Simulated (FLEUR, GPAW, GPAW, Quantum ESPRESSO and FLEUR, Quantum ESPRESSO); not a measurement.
## Fe2O3 (Hematite): one magnetic problem, 3 codes

Aim: run the same typed orders of Fe2O3 (Hematite) in GPAW, Quantum ESPRESSO and FLEUR, with one cell, functional, mesh and smearing, and see how far moments and energies hang on the program.

Calculated with GPAW, Quantum ESPRESSO and FLEUR; PBE with U = 4.5 eV on Fe, collinear spins, no spin–orbit coupling, Fermi–Dirac smearing of 0.05 eV.

## (1) The structure

The structure is trigonal, space group R-3c (No. 167). The conventional cell has a = 5.038 Å, b = 5.038 Å, c = 13.772 Å, α = 90.00°, β = 90.00°, γ = 120.00°. Fe has 6 O at 1.95 to 2.12 Å nearest. O has 4 Fe at 1.95 to 2.12 Å nearest. Farther neighbours and most contacts between anions are not listed.

As a file:

```cif
data_structure
_symmetry_space_group_name_H-M 'R-3c:H'
_symmetry_Int_Tables_number 167
_cell_length_a 5.0380
_cell_length_b 5.0380
_cell_length_c 13.7720
_cell_angle_alpha 90.000
_cell_angle_beta 90.000
_cell_angle_gamma 120.000
_cell_volume 302.72
loop_
_atom_site_label
_atom_site_type_symbol
_atom_site_symmetry_multiplicity
_atom_site_Wyckoff_symbol
_atom_site_fract_x
_atom_site_fract_y
_atom_site_fract_z
_atom_site_occupancy
Fe1 Fe 12 c 0.66667 0.33333 0.18863 1
O1 O 18 e 0.63923 0.66667 0.41667 1
```

## (2) GPAW (plane waves, PAW)

Plane waves with the program's own PAW setups, which fix its choice of frozen core and projectors.

Input file order1.py:

```python
import json
import numpy as np
from ase import Atoms
from ase.parallel import paropen, parprint
from gpaw import GPAW

atoms = Atoms(['Fe', 'Fe', 'Fe', 'Fe', 'O', 'O', 'O', 'O', 'O', 'O'],
    cell=[[2.519, 1.45434533, 4.59066667],
         [-2.519, 1.45434533, 4.59066667],
         [0.0, -2.90869066, 4.59066667]],
    scaled_positions=[[0.3553, 0.3553, 0.3553],
         [0.1447, 0.1447, 0.1447],
         [0.6447, 0.6447, 0.6447],
         [0.8553, 0.8553, 0.8553],
         [0.5559, 0.9441, 0.25],
         [0.25, 0.5559, 0.9441],
         [0.9441, 0.25, 0.5559],
         [0.4441, 0.0559, 0.75],
         [0.75, 0.4441, 0.0559],
         [0.0559, 0.75, 0.4441]],
    pbc=True,
    magmoms=[4.0, 4.0, 4.0, 4.0, 0.0, 0.0, 0.0, 0.0, 0.0, 0.0])
atoms.calc = GPAW(mode={'name': 'pw', 'ecut': 700},
    xc='PBE',
    kpts={'size': (6, 6, 6), 'gamma': True},
    occupations={'name': 'fermi-dirac', 'width': 0.05},
    convergence={'density': 1e-05, 'energy': 1e-05},
    maxiter=200,
    setups={'Fe': ':d,4.5'},
    symmetry={'tolerance': 1e-4},
    txt='order1.txt')
e = atoms.get_potential_energy(force_consistent=True)
res = {'free_energy': e, 'energy_sigma0': atoms.get_potential_energy(), 'fermi_energy': atoms.calc.get_fermi_level()}
res['moments'] = atoms.get_magnetic_moments().tolist()
res['total'] = atoms.get_magnetic_moment()
parprint('site moments (muB):', np.round(res['moments'], 3))
parprint(f"total moment: {res['total']:.3f} muB")
parprint(f'free energy: {e:.6f} eV')
atoms.calc.write('order1.gpw')
with paropen('results.json', 'w') as f:
    json.dump(res, f)
```

Command:

```bash
$ OMP_NUM_THREADS=1 mpirun -n 4 gpaw python order1.py > order1.log
```

Numbers of over 12 decimals in the logs are rounded to 6 here.

Log:

```text
site moments (muB): [4.276 4.276 4.276 4.276 0.268 0.268 0.268 0.268 0.268 0.268]
total moment: 20.000 muB
free energy: -74.705088 eV

--- order1.txt ---
Input parameters:
  mode=PW(ecut=700),
  convergence={'density': 1e-05, 'energy': 1e-05},
  kpts=MonkhorstPack(size=(6, 6, 6), gamma=True),
  maxiter=200,
  occupations=Occupations(name='fermi-dirac', width=0.05),
  setups={'Fe': ':d,4.5'},
  symmetry=Symmetry(tolerance=0.0001),
  xc=XC(name='PBE')

Diagonalizing LCAO Hamiltonian
Converting LCAO to pw mode

            Fe

          O Fe
                O
         O
               O
        O
            FeO

            Fe

Atoms  # Å, Bohr magnetons
|   | symbol |         x |         y |         z |    initial magnetic moments |
|---|--------|-----------|-----------|-----------|-----------------------------|
| 0 |     Fe |  0.000000 |  0.000000 |  4.893192 | ( 0.0000,  0.0000,  4.0000) |
| 1 |     Fe |  0.000000 |  0.000000 |  1.992808 | ( 0.0000,  0.0000,  4.0000) |
| 2 |     Fe | -0.000000 | -0.000000 |  8.878808 | ( 0.0000,  0.0000,  4.0000) |
| 3 |     Fe | -0.000000 | -0.000000 | 11.779192 | ( 0.0000,  0.0000,  4.0000) |
| 4 |      O | -0.977876 |  1.454345 |  8.033667 | ( 0.0000,  0.0000,  0.0000) |
| 5 |      O | -0.770562 | -1.574038 |  8.033667 | ( 0.0000,  0.0000,  0.0000) |
| 6 |      O |  1.748438 |  0.119693 |  8.033667 | ( 0.0000,  0.0000,  0.0000) |
| 7 |      O |  0.977876 | -1.454345 |  5.738333 | ( 0.0000,  0.0000,  0.0000) |
| 8 |      O |  0.770562 |  1.574038 |  5.738333 | ( 0.0000,  0.0000,  0.0000) |
| 9 |      O | -1.748438 | -0.119693 |  5.738333 | ( 0.0000,  0.0000,  0.0000) |

[...]
Free energy:     -74.705088
  Extrapolated:    -74.705088

dipole moment: (0.000000, 0.000000, -0.000262)  # |e|*Ang

Total magnetic moment: (0.000000, 0.000000, 19.999972)

Local magnetic moments
|        x |        y |        z |
|----------|----------|----------|
| 0.000000 | 0.000000 | 4.276337 |  # Fe   0
| 0.000000 | 0.000000 | 4.276331 |  # Fe   1
| 0.000000 | 0.000000 | 4.276337 |  # Fe   2
| 0.000000 | 0.000000 | 4.276331 |  # Fe   3
| 0.000000 | 0.000000 | 0.268010 |  # O    4
| 0.000000 | 0.000000 | 0.268010 |  # O    5
| 0.000000 | 0.000000 | 0.268010 |  # O    6
| 0.000000 | 0.000000 | 0.268010 |  # O    7
| 0.000000 | 0.000000 | 0.268010 |  # O    8
| 0.000000 | 0.000000 | 0.268010 |  # O    9

Fermi level: 7.274
Eigenvalues  # (at kpt = [0.000, 0.000, 0.000])
| band index |      eig [eV] | occ [0-1] |      eig [eV] | occ [0-1] |
|------------|---------------|-----------|---------------|-----------|
|          0 |       -12.638 |     1.000 |       -12.016 |     1.000 |
|        ... |               |           |               |           |
|         26 |         1.384 |     1.000 |         8.396 |     0.000 |
|         27 |         1.501 |     1.000 |         8.732 |     0.000 |
|         28 |         1.974 |     1.000 |         8.735 |     0.000 |
|         29 |         1.974 |     1.000 |         8.890 |     0.000 |
[...]
|         39 |         5.625 |     1.000 |         9.897 |     0.000 |
|         40 |         6.015 |     1.000 |        10.623 |     0.000 |
|         41 |         6.015 |     1.000 |        10.624 |     0.000 |
|        ... |               |           |               |           |
|         54 |        19.328 |     0.000 |        20.645 |     0.000 |

Gap: 1.437 eV
Transition (v -> c):
  (s=0, k=0, n=43, [0.00, 0.00, 0.00]) -> (s=1, k=10, n=24, [0.33, 0.00, -0.33])
Direct/indirect transitions are different
Direct gap: 1.686 eV
Transition at: (s=0->1, k=10, n=43, [0.33, 0.00, -0.33])

[key lines of the parts left out:]
Converged in 12 steps
```

Spin moment in the augmentation sphere by atom:

```csv
atom,spin moment in the augmentation sphere (μB)
Fe1,4.28
Fe2,4.28
Fe3,4.28
Fe4,4.28
O5,0.27
O6,0.27
O7,0.27
O8,0.27
O9,0.27
O10,0.27
```

The run ends ferromagnetic, with a net moment of 20.0 μB a cell.

## (3) Parallel start in Quantum ESPRESSO

Plane waves with published pseudopotentials, named in the input.

Input file pw.in:

```
&CONTROL
  calculation = 'scf'
  prefix = 'pwscf'
  outdir = './tmp'
  pseudo_dir = './pseudo'
  disk_io = 'nowf'
/
&SYSTEM
  ibrav = 0
  celldm(1) = 8
  nat = 10
  ntyp = 2
  ecutwfc = 40
  ecutrho = 280
  nbnd = 72
  occupations = 'smearing'
  smearing = 'fd'
  degauss = 0.00367493
  nspin = 2
  starting_magnetization(1) = 0.25
  starting_magnetization(2) = 0
/
&ELECTRONS
  conv_thr = 2d-08
  electron_maxstep = 150
  mixing_beta = 0.3
/
ATOMIC_SPECIES
Fe     55.8450 fe_pbe_v1.5.uspp.F.UPF
O      15.9990 o_pbe_v1.2.uspp.F.UPF
CELL_PARAMETERS alat
   0.5950275134915    0.3435392950923    1.0843878411890
  -0.5950275134915    0.3435392950923    1.0843878411890
   0.0000000000000   -0.6870785901845    1.0843878411890
ATOMIC_POSITIONS crystal
Fe      0.3553000000    0.3553000000    0.3553000000
Fe      0.1447000000    0.1447000000    0.1447000000
Fe      0.6447000000    0.6447000000    0.6447000000
Fe      0.8553000000    0.8553000000    0.8553000000
O       0.5559000000    0.9441000000    0.2500000000
O       0.2500000000    0.5559000000    0.9441000000
O       0.9441000000    0.2500000000    0.5559000000
O       0.4441000000    0.0559000000    0.7500000000
O       0.7500000000    0.4441000000    0.0559000000
O       0.0559000000    0.7500000000    0.4441000000
K_POINTS automatic
6 6 6 0 0 0
HUBBARD {ortho-atomic}
U Fe-3d 4.5000
```

Command:

```bash
$ OMP_NUM_THREADS=1 mpirun -n 4 pw.x -nk 4 -in pw.in > pw.out
```

Log:

```text
Program PWSCF v.7.5 starts
     [... lines left out ...]
     number of atoms/cell      =           10
     [... lines left out ...]
     number of electrons       =       100.00
     number of Kohn-Sham states=           72
     kinetic-energy cutoff     =      40.0000  Ry
     charge density cutoff     =     280.0000  Ry
     scf convergence threshold =      2.0E-08
     [... lines left out ...]
     12 Sym. Ops., with inversion, found ( 6 have fractional translation)
     [... lines left out ...]
     number of k points=    32  Fermi-Dirac smearing, width (Ry)=  0.0037
     [... lines left out ...]
     iteration # 12     ecut=    40.00 Ry     beta= 0.30
     [... lines left out ...]
     Magnetic moment per site  (integrated on atomic sphere of radius R)
     atom   1 (R=0.190)  charge= 12.8531  magn=  3.9690
     atom   2 (R=0.190)  charge= 12.8531  magn=  3.9690
     atom   3 (R=0.190)  charge= 12.8531  magn=  3.9690
     atom   4 (R=0.190)  charge= 12.8531  magn=  3.9690
     atom   5 (R=0.190)  charge=  5.4203  magn=  0.3775
     atom   6 (R=0.190)  charge=  5.4203  magn=  0.3775
     atom   7 (R=0.190)  charge=  5.4203  magn=  0.3775
     atom   8 (R=0.190)  charge=  5.4203  magn=  0.3775
     atom   9 (R=0.190)  charge=  5.4203  magn=  0.3775
     atom  10 (R=0.190)  charge=  5.4203  magn=  0.3775
     [... lines left out ...]
     Tr[ns(  1)] (up, down, total) =   4.98398  0.67987  5.66386
     [... lines left out ...]
     Tr[ns(  2)] (up, down, total) =   4.98398  0.67987  5.66386
     [... lines left out ...]
     Tr[ns(  3)] (up, down, total) =   4.98398  0.67987  5.66386
     [... lines left out ...]
     Tr[ns(  4)] (up, down, total) =   4.98398  0.67987  5.66386
     [... lines left out ...]
     the Fermi energy is    11.6857 ev
!    total energy              =   -1194.66532038 Ry
     estimated scf accuracy    <          8.8E-10 Ry
     smearing contrib. (-TS)   =      -0.00000005 Ry
     [... lines left out ...]
     total magnetization       =    20.00 Bohr mag/cell
     absolute magnetization    =    20.00 Bohr mag/cell
     convergence has been achieved in  12 iterations
   JOB DONE.
```

It took 88 s on 4 MPI ranks of Intel Xeon Platinum 8488C (Sapphire Rapids), shared host; peak memory 0.82 GiB.

Spin moment in the atom's sphere by atom:

```csv
atom,spin moment in the atom's sphere (μB)
Fe1,3.97
Fe2,3.97
Fe3,3.97
Fe4,3.97
O5,0.38
O6,0.38
O7,0.38
O8,0.38
O9,0.38
O10,0.38
```

The run ends ferromagnetic, with a net moment of 20 μB a cell, as in GPAW.

(Part 1 of 2 ends here.)

[Logs and program files are shortened in this print: banners, set-up blocks, solver, clock and traceback lines can be left out without a mark of their own.]

[Logs are printed without paths, hosts, clocks, repeated set-up lines and the standing remarks that a program may print on its own settings, such as how far it seeks lower states.]

[Hosts, paths, dates, database ids (printed as entryN), source tags and the programs' standing remarks are cut or masked in the printed files.]

[Where a cell is said to come from a database of computed structures, the database is the Materials Project.]
